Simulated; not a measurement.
# The valence band of MoS2 as photoemission sees it, part 2 of 3

Wanted: projected DOS of MoS2, weighted into photoemission and X-ray emission spectra, at several levels of theory.

DFT, LDA, plane-wave PAW, default files, scalar-relativistic (the session's first sound run).

So far. Step 2 (The base run): At this level the gap is 0.85 eV on the path.

### 3. A hybrid functional

This step: DFT, HSE06, plane-wave PAW, default files, scalar-relativistic.

Exact exchange corrects much of the semilocal gap error, at a far higher cost.

input.yaml reads:

```yaml
crystal:
  lattice:
    - [1.58, 0.9122134253, 6.15]
    - [-1.58, 0.9122134253, 6.15]
    - [0.0, -1.8244268506, 6.15]
  atoms:
    - { symbol: Mo, position: [0.0, 0.0, 0.0] }
    - { symbol: S, position: [0.417, 0.417, 0.417] }
    - { symbol: S, position: [0.25, 0.25, 0.25] }
kpoints:
  mp_grid: { grid: [8, 8, 8] }
scf:
  occupations: { method: fermi_dirac, width: 0.02 }
  n_extra_bands: 10
hamiltonian:
  xc: hse06
  pseudopotentials: { kind: paw }
output:
  forces: true
  dos:
    projected: true
    de: 0.05
    e_range: [-30, 12]
    method: { smearing: { sigma: 0.15, scheme: gaussian } }
```

Run with:

```console
$ dft run input.yaml --threads 2 --pin off --max-ram 4096MiB --backend cpu --events-out ev --progress --plain --runs-dir out
```

Numbers of over 12 decimals in the logs are rounded to 6 here.

The program printed:

```text
[...]
Crystal: 3 atoms, lattice volume = 53.184 Å³
Basis set: ecut = 420 eV, 1011 PW (Γ), FFT grids on a1−a3, a2−a3, a3, exchange–correlation on 48×48×90 points (8 copies of the dense FFT grid, shifted against one another)
Bands: 23, of which v1, the nominal top of the filled ones, is band 13 counted from 1 (12 counted from 0)
Symmetry: 6 space group operations
[...]
k-points: 65 of 512 (time reversal used)
[...]
SCF iter   1: F=—  HF=-6762.743627 eV  |F-HF|=—  |Δ(HF+E_count)|=         —  Δρ=5.58e-3  dr2=3.87e-3  ethr=1.77e-3  ⟨swp⟩=10.6  Hψ=7459  notcnv=0
[...]
SCF iter   4: F=-6762.749789 eV  HF=-6762.749817 eV  |F-HF|=2.72e-5  |Δ(HF+E_count)|=   7.78e-4  Δρ=2.42e-4  dr2=4.48e-5  ethr=1.69e-7  ⟨swp⟩=2.8  Hψ=5681  notcnv=0
SCF 1 stopped early in 4 iterations: F = -6762.749789 eV  dr2 = 4.48e-5
[...]
Exchange kernel: α = 0.2500, screened, ω = 0.2079 Å⁻¹, Wigner–Seitz truncation, v(0) = 1046.8638 eV·Å³, q-mesh 8×8×8, nearest image of the exchange supercell L = 25.28 Å, pair-density grid 20×20×45, without the augmentation charges, whose exchange is taken in its separable form by FFT convolution over the k-point mesh (the finest that the files' search goes to), smooth part of the exact exchange by density-matrix convolution
Frozen-core exchange: fock
SCF iter   1: F=—  HF=-6765.822284 eV  |F-HF|=—  |Δ(HF+E_count)|=         —  Δρ=1.19e-2  dr2=1.52e-1  ethr=1.72e-6  ⟨swp⟩=8.1  Hψ=7327  notcnv=0
[...]
SCF iter   8: F=-6765.798577 eV  HF=-6765.798577 eV  |F-HF|=1.04e-7  |Δ(HF+E_count)|=   3.92e-6  Δρ=2.47e-5  dr2=7.58e-7  ethr=6.77e-8  ⟨swp⟩=2.2  Hψ=2357  notcnv=0
SCF 2 stopped early in 8 iterations: F = -6765.798577 eV  dr2 = 7.58e-7
  Residual-converged pass: ⟨swp⟩=4.0  Hψ=3635  notcnv=0  max |occ|·‖R‖ = 5.8e-6 eV (tolerance 6.7e-6 eV)  dr2=7.68e-7  dr2_onsite=1.75e-8  max |Δocc| = 0.0e0
hybrid outer 1: dexx = +7.650e-3 eV, tail = 1.04e-5 eV
[...]
Frozen-core exchange: fock
SCF iter   1: F=—  HF=-6765.798568 eV  |F-HF|=—  |Δ(HF+E_count)|=         —  Δρ=4.00e-5  dr2=3.94e-7  ethr=2.00e-7  ⟨swp⟩=5.3  Hψ=4147  notcnv=0
[...]
SCF iter   5: F=-6765.798568 eV  HF=-6765.798568 eV  |F-HF|=4.64e-10  |Δ(HF+E_count)|=   2.70e-9  Δρ=8.70e-7  dr2=6.02e-10  ethr=1.00e-12  ⟨swp⟩=3.0  Hψ=3178  notcnv=0
SCF 3 converged in 5 iterations: F = -6765.798568 eV  dr2 = 6.02e-10
[...]
hybrid outer 2: dexx = +1.856e-7 eV, tail = 7.25e-9 eV, Δε = 8.00e-4 eV (about 2.06e-5 eV left of the loop's levels), ΔF = 1.12e-3 eV/Å (tail 3.68e-4)
hybrid SCF converged: 2 outer / 13 inner (+4 warm-up), last move |dexx| = 1.86e-7 eV, tail = 7.25e-9 eV
Stability not checked: this state was not tested for a lower state beside it, because the functional holds exact exchange (a hybrid, or Hartree-Fock), whose exchange loop this test does not read (fock_operator; see scf.lower_state_search)
Free energy (F): -6765.798568 eV
Frozen-core exchange: fock
[...]
Internal energy: -6765.798568 eV  (E = F + TS)
E sigma→0 (E₀):  -6765.798568 eV
Fermi energy:    11.484131 eV
[...]
--- Forces (eV/Å), atoms counted from 1 ---
  atom   1  Mo     0.00000000     0.00000000     0.09423792
  atom   2  S      0.00000000     0.00000000    -0.07867077
  atom   3  S      0.00000000    -0.00000000    -0.01556976
  max |Σ_I F_I| component: 2.61e-6 eV/Å
--- Band table (eV; the first three rows and the last of 65) ---
  k-point 0: bands = [... 9 lower, 8.1502, 8.1502, 9.2128, 9.4428, 13.4581, 13.4581, 13.8946, 13.8946, ... 6 higher]
  k-point 1: bands = [... 9 lower, 7.3125, 7.7521, 9.2654, 9.5388, 13.1480, 13.4219, 13.6062, 13.8952, ... 6 higher]
  k-point 2: bands = [... 9 lower, 6.9945, 7.7855, 8.8006, 9.0114, 12.5568, 13.1342, 14.0750, 14.6028, ... 6 higher]
  k-point 64: bands = [... 9 lower, 6.7823, 8.1839, 8.1839, 10.7254, 13.5654, 13.5654, 13.7390, 13.7390, ... 6 higher]
```

Wall time 82 s (2 threads of Arm Neoverse V1, shared host); peak memory 3.7 GiB.

Numbers from this step:

- free energy: -6765.7986 eV
- Fermi energy: 11.48 eV
- gap on the k-mesh: 1.590 eV
- share of occupied states in no projected shell: 0.0117 of the occupied states in the window

Maxima picked by a test of local sharpness, so broad peaks and shoulders can be missing; peaks within 0.45 eV of a curve's cut are left out. Valence peaks, by row:

```csv
photon energy (eV),binding energy (eV),height (% of the maximum within 13 eV),main shell,its share (%)
100,14.49,68.18,S 3s,94.85
100,6.541,59,S 3p,91.43
100,5.291,74.56,S 3p,86.02
100,4.391,82.87,S 3p,91.48
100,3.041,100,S 3p,93.35
100,2.291,62.15,S 3p,95.33
100,1.491,41.73,S 3p,82.99
600,14.49,85.08,S 3s,81.12
600,6.541,66.64,Mo 4d,53.67
600,5.291,80.53,Mo 4d,48.14
600,4.441,97.23,Mo 4d,55.83
600,3.741,57.11,Mo 4d,66.36
600,3.041,100,S 3p,48.6
600,1.441,95.42,Mo 4d,79.13
1487,14.49,142.6,S 3s,87.61
1487,6.541,67,Mo 4d,57.7
1487,5.291,84.84,Mo 4d,49.39
1487,4.441,97.67,Mo 4d,60.07
1487,3.741,57.87,Mo 4d,70.78
1487,3.041,98.17,Mo 4d,52.66
1487,1.441,100,Mo 4d,81.6
8048,14.49,432.1,S 3s,95.91
8048,6.541,58.46,Mo 4d,38.47
8048,5.241,100,S 3s,46.53
8048,4.441,78.29,Mo 4d,43.6
8048,3.041,77.9,Mo 4d,38.6
8048,1.691,66.4,Mo 4d,63.65
8048,1.441,70.17,Mo 4d,67.66
```

Spectra as before, but with a recipe of its own (widths, and in some runs the light), which changes peak heights and what is resolved: Gaussian 0.15 eV, Lorentzian 0.05 eV plus 0.05 times the binding energy, unpolarised light, analyser at 90°, Fermi edge at 300 K; some photon energies differ too.

The two runs compared:

```csv
quantity,this run,base run,difference
gap on the k-mesh (eV),1.5902,0.87591,0.714
```

One result that differs is the gap on the k-mesh, 1.59 eV against 0.876 eV.

### 4. With a Hubbard U

This step: DFT, LDA+U, plane-wave PAW, default files, scalar-relativistic.

Semilocal functionals spread d and f electrons too much; a Hubbard U localises them.

input.yaml, the sections that differ from step 3:

```yaml
kpoints:
  mp_grid: { grid: [10, 10, 10] }
  band_path:
    path:
      - [[0.0, 0.0, 0.0], [0.5, 0.5, 0.5], [0.818666, 0.181334, 0.5]]
      - [[0.5, -0.181334, 0.181334], [0.5, 0.0, 0.0], [0.0, 0.0, 0.0], [0.340667, -0.340667, 0.0]]
      - [[0.659333, 0.0, 0.340667], [0.5, 0.0, 0.5], [0.0, 0.0, 0.0]]
    npoints: 12
hamiltonian:
  xc: lda
  pseudopotentials: { kind: paw }
  hubbard: [{ species: Mo, l: d, u_eff: 4.4 }]
output:
  forces: true
  stress: true
  dos:
    projected: true
    de: 0.05
    e_range: [-30, 12]
    nscf_kmesh: { grid: [18, 18, 18] }
  fatbands: true
# crystal, scf: as in step 3
```

The program printed:

```text
[...]
Mo: projections on atomic orbitals take those of the free atom [Ar 3d10] 4s2 4p6 4d5 5s1, of charge +0.00 (hamiltonian.pseudopotentials.projection_atoms); the dataset's partial waves leave at most 6.0e-6 of an orbital's norm unspanned inside its sphere
S: projections on atomic orbitals take those of the free atom [Ne] 3s2 3p4, of charge +0.00 (hamiltonian.pseudopotentials.projection_atoms); the dataset's partial waves leave at most 1.6e-7 of an orbital's norm unspanned inside its sphere
[...]
Crystal: 3 atoms, lattice volume = 53.184 Å³
Basis set: ecut = 420 eV, 1011 PW (Γ), FFT grids on a1−a3, a2−a3, a3
Bands: 23, of which v1, the nominal top of the filled ones, is band 13 counted from 1 (12 counted from 0)
Symmetry: 6 space group operations
[...]
k-points: 116 of 1000 (time reversal used)
[...]
SCF iter   1: F=—  HF=-6580.188217 eV  |F-HF|=—  |Δ(HF+E_count)|=         —  Δρ=6.18e-2  dr2=2.44e0  ethr=3.10e-3  ⟨swp⟩=6.1  Hψ=14865  notcnv=0  defer=9
[...]
SCF iter  10: F=-6579.426473 eV  HF=-6579.426473 eV  |F-HF|=3.48e-8  |Δ(HF+E_count)|=   2.38e-8  Δρ=9.77e-6  dr2=7.00e-8  ethr=3.85e-10  ⟨swp⟩=11.3  Hψ=15648  notcnv=0
SCF 1 converged in 10 iterations: F = -6579.426473 eV  dr2 = 7.00e-8
[...]
NSCF: frozen V_eff on 87 k-points
[...]
SCF converged after 10 iterations
Free energy (F): -6579.426473 eV
[...]
Internal energy: -6579.426473 eV  (E = F + TS)
E sigma→0 (E₀):  -6579.426473 eV
Fermi energy:    11.062350 eV
[...]
--- Forces (eV/Å), atoms counted from 1 ---
  atom   1  Mo     0.00000000    -0.00000000     0.08170619
  atom   2  S      0.00000000     0.00000000    -0.01874070
  atom   3  S     -0.00000000    -0.00000000    -0.06301779
  max |Σ_I F_I| component: 5.23e-5 eV/Å
--- Stress (GPa, compression-positive) ---
       -3.241434       0.000000       0.000000
        0.000000      -3.241434       0.000000
        0.000000       0.000000      -0.968135
  P = ⅓ Tr σ = -2.4837 GPa (-24.837 kbar)
--- Band table (eV; the first three rows and the last of 116) ---
  k-point 0: bands = [... 9 lower, 8.6031, 8.6031, 9.3431, 9.6242, 12.9281, 12.9281, 13.2543, 13.2543, ... 6 higher]
  k-point 1: bands = [... 9 lower, 8.0638, 8.3617, 9.3241, 9.8207, 12.7320, 12.8681, 13.0679, 13.2075, ... 6 higher]
  k-point 2: bands = [... 9 lower, 7.8355, 7.9018, 9.1817, 9.5449, 12.0317, 12.7201, 13.1669, 13.7185, ... 6 higher]
  k-point 115: bands = [... 9 lower, 7.2881, 8.6320, 8.6320, 10.6293, 13.0227, 13.0227, 13.1193, 13.1193, ... 6 higher]
Occupation matrices written to <dir>
```

Run time: 40 s. Hardware: 2 threads; peak memory 0.74 GiB; 80 s of CPU time.

Numbers from this step:

| Quantity | Value |
| --- | --- |
| free energy | -6579.4265 eV |
| Fermi energy | 11.06 eV |
| pressure | -2.484 GPa |
| gap on the k-mesh | 0.9211 eV |
| share of occupied states in no projected shell | 0.0108 of the occupied states in the window |
| gap on the path | 0.7808 eV |
| least direct gap on the path | 1.468 eV |

The electronic bands at the labelled points (eV, zero at the valence-band maximum; v1 is the highest filled band, c1 the lowest empty one):

```csv
point,v4,v3,v2,v1,c1,c2,c3,c4
Γ,-2.03,-2.03,-1.29,-1.00,2.30,2.30,2.62,2.62
halfway,-2.49,-2.01,-2.01,-0.26,2.34,2.34,2.57,2.57
T,-3.34,-2.00,-2.00,0.00,2.39,2.39,2.49,2.49
halfway,-3.79,-2.67,-1.71,-1.50,1.58,2.09,2.23,3.83
H2,-4.20,-3.56,-2.55,-0.71,0.83,2.51,3.15,4.52
jump to H0,-4.20,-3.56,-2.55,-0.71,0.83,2.51,3.15,4.52
halfway,-3.60,-2.98,-2.28,-1.05,1.28,2.37,2.90,4.25
L,-3.76,-2.09,-1.46,-1.44,1.66,1.97,3.69,3.78
halfway,-3.06,-2.44,-1.63,-1.36,1.28,1.92,2.85,3.33
Γ,-2.03,-2.03,-1.29,-1.00,2.30,2.30,2.62,2.62
halfway,-3.52,-2.65,-1.57,-1.30,0.99,1.85,2.56,3.94
S0,-4.20,-3.49,-2.60,-0.69,0.79,2.52,3.13,4.53
jump to S2,-4.20,-3.49,-2.60,-0.69,0.79,2.52,3.13,4.53
halfway,-3.81,-3.04,-2.50,-0.99,1.42,2.50,3.28,3.84
F,-3.69,-2.68,-1.63,-1.26,1.61,2.10,3.21,4.21
halfway,-3.02,-2.47,-1.84,-1.33,1.44,1.78,2.79,3.49
Γ,-2.03,-2.03,-1.29,-1.00,2.30,2.30,2.62,2.62
```

Of the projections kept (Mo s, Mo d, S s, S p, not projected), the largest for each band there; the rest of the weight can lie on other orbitals:

```csv
point,v4,v3,v2,v1,c1,c2,c3,c4
Γ,Mo d 0.55,Mo d 0.55,Mo d 0.61,S p 0.97,S p 0.55,S p 0.55,S p 0.68,S p 0.68
T,S p 0.97,Mo d 0.56,Mo d 0.56,Mo d 0.52,S p 0.56,S p 0.56,S p 0.67,S p 0.67
H2,S p 0.63,S p 0.89,S p 0.71,Mo d 0.78,Mo d 0.77,Mo d 0.48,Mo d 0.57,Mo d 0.54
H0,S p 0.63,S p 0.89,S p 0.71,Mo d 0.78,Mo d 0.77,Mo d 0.48,Mo d 0.57,Mo d 0.54
L,Mo d 0.50,S p 0.78,Mo d 0.49,S p 0.88,Mo d 0.90,Mo d 0.73,Mo d 0.43,S p 0.50
Γ,Mo d 0.55,Mo d 0.55,Mo d 0.61,S p 0.97,S p 0.55,S p 0.55,S p 0.68,S p 0.68
```

The DOS has structure finer than the step of the table below, so its rows give means over 1 eV, whole bins alone (the curve runs from -16.4 to 9.94 eV). Peaks (eV: height): total -12.6: 5.49, -3.7: 4.99, 1.6: 4.70, 1.8: 3.96; S 3p -6.0: 2.06, -4.6: 2.16, -3.7: 3.08, -2.4: 2.27; Mo 4d -3.7: 1.74, -1.6: 2.02, 1.6: 3.29, 1.8: 2.41; S 3s -12.6: 4.38; Mo 5p* 8.7: 2.57.

* holds the states left over by the projection beside any projected weight of its own. DOS against E, zero at the valence-band maximum; means over each step; values in states/eV/cell:

```csv
E (eV),total,S 3p,Mo 4d,S 3s,Mo 5p*,Mo 5s
-15,0.115,0.00227,5.3e-4,0.0627,2.9e-4,0.0487
-14,0.606,0.0254,0.0157,0.389,0.00572,0.170
-13,2.89,0.0847,0.342,2.33,0.0317,0.0952
-12,0.391,0.00371,0.0759,0.309,0.00111,3.9e-4
-11,0,0,0,0,0,0
-10,0,0,0,0,0,0
-9,0,0,0,0,0,0
-8,0,0,0,0,0,0
-7,0.120,0.0751,0.0330,0.00451,0.00170,0.00573
-6,2.34,1.42,0.764,0.0452,0.0357,0.0788
-5,1.88,1.17,0.536,0.0968,0.0343,0.0368
-4,2.87,1.72,0.936,0.117,0.0506,0.0501
-3,2.14,1.22,0.827,0.0306,0.0454,0.00866
-2,2.92,1.96,0.802,0.0756,0.0637,0.0143
-1,1.66,0.717,0.868,0.0326,0.0344,0.0128
0,0.0712,0.0320,0.0340,0.00384,9.3e-4,4.5e-4
1,0.897,0.259,0.580,0.0140,0.0300,0.0138
2,3.48,1.19,2.07,0.0664,0.114,0.0428
3,1.98,0.783,0.970,0.0723,0.146,0.00559
4,1.60,0.692,0.737,0.0807,0.0843,0.00460
5,0.0757,0.0161,0.0242,0.00489,0.0195,0.0110
6,0.676,0.0455,0.0218,0.0291,0.398,0.182
7,1.13,0.0726,0.0279,0.0533,0.756,0.218
8,2.12,0.103,0.0462,0.0578,1.64,0.264
9,2.29,0.0697,0.0468,0.0321,2.01,0.131
```

This run's widths, added to any smearing of the DOS itself: Gaussian 0.35 eV, Lorentzian 0.05 eV plus 0.08 an eV of depth. Table of intensity by binding energy, zero at the valence-band maximum; values in % of the maximum within 13 eV:

```csv
binding energy (eV),100 eV,1486.7 eV,5950 eV,9251.7 eV
-1,1.42,1.23,0.527,0.440
0,4.00,3.97,1.42,1.10
1,39.5,48.7,13.8,9.25
2,98.0,57.5,17.9,12.9
3,61.0,51.4,14.5,9.85
4,77.9,59.5,20.6,15.9
5,57.7,41.3,15.4,12.3
6,61.9,46.5,15.4,11.9
7,12.2,9.25,3.95,3.36
8,4.13,3.76,2.38,2.23
9,3.39,3.66,2.98,2.91
10,4.41,5.35,4.95,4.91
11,8.81,11.4,11.1,11.1
12,33.1,44.4,43.8,43.7
13,71.5,94.1,94.9,95.1
14,29.6,38.0,40.2,41.1
15,10.7,13.7,14.7,15.2
16,4.13,5.28,5.49,5.60
```

Spectra as before, but with a recipe of its own (widths, and in some runs the light), which changes peak heights and what is resolved: Gaussian 0.35 eV, Lorentzian 0.05 eV plus 0.08 times the binding energy, linear light, analyser at 10°, Fermi edge at 20 K; some photon energies differ too.

Side by side:

```csv
quantity,this run,base run,difference
gap on the path (eV),0.7808,0.855,-0.0742
least direct gap on the path (eV),1.4681,1.707,-0.239
gap on the k-mesh (eV),0.92113,0.87591,0.0452
```

The two runs differ clearly in the least direct gap on the path: 1.47 eV against 1.71 eV.

### 5. With r²SCAN

This step: DFT, r2SCAN, plane-wave PAW, default files, scalar-relativistic.

The run is repeated with r²SCAN on the same cell, to see how much the levels hang on the functional.

input.yaml: that of step 4 with these lines changed.

```diff
@@ -21,5 +21,4 @@
 hamiltonian:
-  xc: lda
+  xc: r2scan
   pseudopotentials: { kind: paw }
-  hubbard: [{ species: Mo, l: d, u_eff: 4.4 }]
 output:
```

The program printed:

```text
[...]
Crystal: 3 atoms, lattice volume = 53.184 Å³
Basis set: ecut = 500 eV, 1349 PW (Γ), FFT grids on a1−a3, a2−a3, a3, exchange–correlation on 96×96×192 points (64 copies of the dense FFT grid, shifted against one another)
Bands: 23, of which v1, the nominal top of the filled ones, is band 13 counted from 1 (12 counted from 0)
Symmetry: 6 space group operations
[...]
k-points: 116 of 1000 (time reversal used)
[...]
SCF iter   1: F=—  HF=-6782.086274 eV  |F-HF|=—  |Δ(HF+E_count)|=         —  Δρ=1.02e-2  dr2=7.23e-2  dr2_τ=5.23e-2  ethr=1.77e-3  ⟨swp⟩=6.3  Hψ=14637  notcnv=0  defer=10
[...]
SCF iter   8: F=-6782.132263 eV  HF=-6782.132262 eV  |F-HF|=7.37e-8  |Δ(HF+E_count)|=   2.21e-6  Δρ=1.29e-5  dr2=4.50e-8  dr2_τ=4.34e-9  ethr=3.85e-10  ⟨swp⟩=9.5  Hψ=15917  notcnv=0
SCF 1 converged in 8 iterations: F = -6782.132263 eV  dr2 = 4.50e-8
[...]
SCF converged after 8 iterations
Free energy (F): -6782.132263 eV
[...]
Internal energy: -6782.132263 eV  (E = F + TS)
E sigma→0 (E₀):  -6782.132263 eV
Fermi energy:    11.504292 eV
[...]
--- Forces (eV/Å), atoms counted from 1 ---
  atom   1  Mo     0.00000000    -0.00000000     0.08712231
  atom   2  S      0.00000000     0.00000000     0.27547242
  atom   3  S     -0.00000000    -0.00000000    -0.36271952
  max |Σ_I F_I| component: 1.25e-4 eV/Å
--- Stress (GPa, compression-positive) ---
        3.881014       0.000000       0.000000
        0.000000       3.881014       0.000000
        0.000000       0.000000       4.777219
  P = ⅓ Tr σ = 4.1797 GPa (41.797 kbar)
--- Band table (eV; the first three rows and the last of 116) ---
  k-point 0: bands = [... 9 lower, 8.4912, 8.4912, 9.6053, 9.7850, 13.1484, 13.1484, 13.5625, 13.5625, ... 6 higher]
  k-point 1: bands = [... 9 lower, 7.9520, 8.2452, 9.6572, 9.9033, 13.0528, 13.1283, 13.3567, 13.4497, ... 6 higher]
  k-point 2: bands = [... 9 lower, 7.7098, 7.9404, 9.4541, 9.6553, 12.4279, 13.0294, 13.4394, 13.9546, ... 6 higher]
  k-point 115: bands = [... 9 lower, 7.3143, 8.5205, 8.5205, 10.9946, 13.2472, 13.2472, 13.4237, 13.4237, ... 6 higher]
```

The job ended after 66 s (2 threads; peak memory 0.71 GiB).

This step gave:

| Property | Result |
| --- | --- |
| free energy | -6782.1323 eV |
| Fermi energy | 11.50 eV |
| pressure | 4.180 GPa |
| gap on the k-mesh | 1.059 eV |
| gap on the path | 0.9861 eV |
| least direct gap on the path | 1.817 eV |

The electronic bands at the labelled points (eV, zero at the valence-band maximum; v1 is the highest filled band, c1 the lowest empty one):

```csv
point,v4,v3,v2,v1,c1,c2,c3,c4
Γ,-2.50,-2.50,-1.39,-1.21,2.15,2.15,2.57,2.57
halfway,-2.75,-2.49,-2.49,-0.31,2.19,2.19,2.51,2.51
T,-3.68,-2.47,-2.47,0.00,2.25,2.25,2.43,2.43
halfway,-4.28,-2.98,-2.07,-1.60,1.56,2.01,2.27,3.74
H2,-4.62,-3.98,-3.00,-0.85,1.03,2.46,3.17,4.51
jump to H0,-4.62,-3.98,-3.00,-0.85,1.03,2.46,3.17,4.51
halfway,-4.05,-3.35,-2.72,-1.18,1.43,2.43,2.83,4.27
L,-4.29,-2.52,-1.83,-1.56,1.67,2.11,3.68,3.73
halfway,-3.56,-2.77,-1.78,-1.60,1.34,1.87,2.78,3.20
Γ,-2.50,-2.50,-1.39,-1.21,2.15,2.15,2.57,2.57
halfway,-4.01,-2.94,-1.70,-1.64,1.04,1.88,2.46,3.87
S0,-4.63,-3.90,-3.06,-0.83,1.00,2.46,3.16,4.52
jump to S2,-4.63,-3.90,-3.06,-0.83,1.00,2.46,3.16,4.52
halfway,-4.28,-3.40,-2.93,-1.13,1.55,2.54,3.21,3.86
F,-4.22,-3.10,-2.01,-1.38,1.62,2.24,3.26,4.11
halfway,-3.52,-2.81,-2.11,-1.45,1.49,1.73,2.73,3.37
Γ,-2.50,-2.50,-1.39,-1.21,2.15,2.15,2.57,2.57
```

Of the projections kept (Mo s, Mo d, S s, S p, not projected), the largest for each band there; the rest of the weight can lie on other orbitals:

```csv
point,v4,v3,v2,v1,c1,c2,c3,c4
Γ,Mo d 0.55,Mo d 0.55,S p 0.96,Mo d 0.63,S p 0.55,S p 0.55,S p 0.66,S p 0.66
T,S p 0.97,Mo d 0.56,Mo d 0.56,Mo d 0.57,S p 0.56,S p 0.56,S p 0.66,S p 0.66
H2,S p 0.64,S p 0.88,S p 0.72,Mo d 0.80,Mo d 0.79,Mo d 0.48,Mo d 0.59,Mo d 0.54
H0,S p 0.64,S p 0.88,S p 0.72,Mo d 0.80,Mo d 0.79,Mo d 0.48,Mo d 0.59,Mo d 0.54
L,Mo d 0.51,S p 0.79,S p 0.89,Mo d 0.54,Mo d 0.91,Mo d 0.75,S p 0.51,Mo d 0.44
Γ,Mo d 0.55,Mo d 0.55,S p 0.96,Mo d 0.63,S p 0.55,S p 0.55,S p 0.66,S p 0.66
```

The two runs compared:

```csv
quantity,this run,base run,difference
gap on the path (eV),0.9861,0.855,0.131
least direct gap on the path (eV),1.8168,1.707,0.110
gap on the k-mesh (eV),1.0592,0.87591,0.183
```

One result that differs is the gap on the k-mesh, 1.06 eV against 0.876 eV.

At this level the gap is 0.99 eV on the path.

(Continued in part 3 of 3.)

[Logs are printed without paths, hosts, clocks, repeated set-up lines and the standing remarks that a program may print on its own settings, such as how far it seeks lower states.]

[Hosts, paths, dates, database ids (printed as entryN), source tags and the programs' standing remarks are cut or masked in the printed files.]

[Maps of the electrostatic potential energy from the program leave out the sawtooth potential of an applied field or a dipole correction, so their vacuum need not be flat; work functions include it.]

[Peak lists hold at most the 14 tallest peaks of each spectrum; further lines can be left out.]
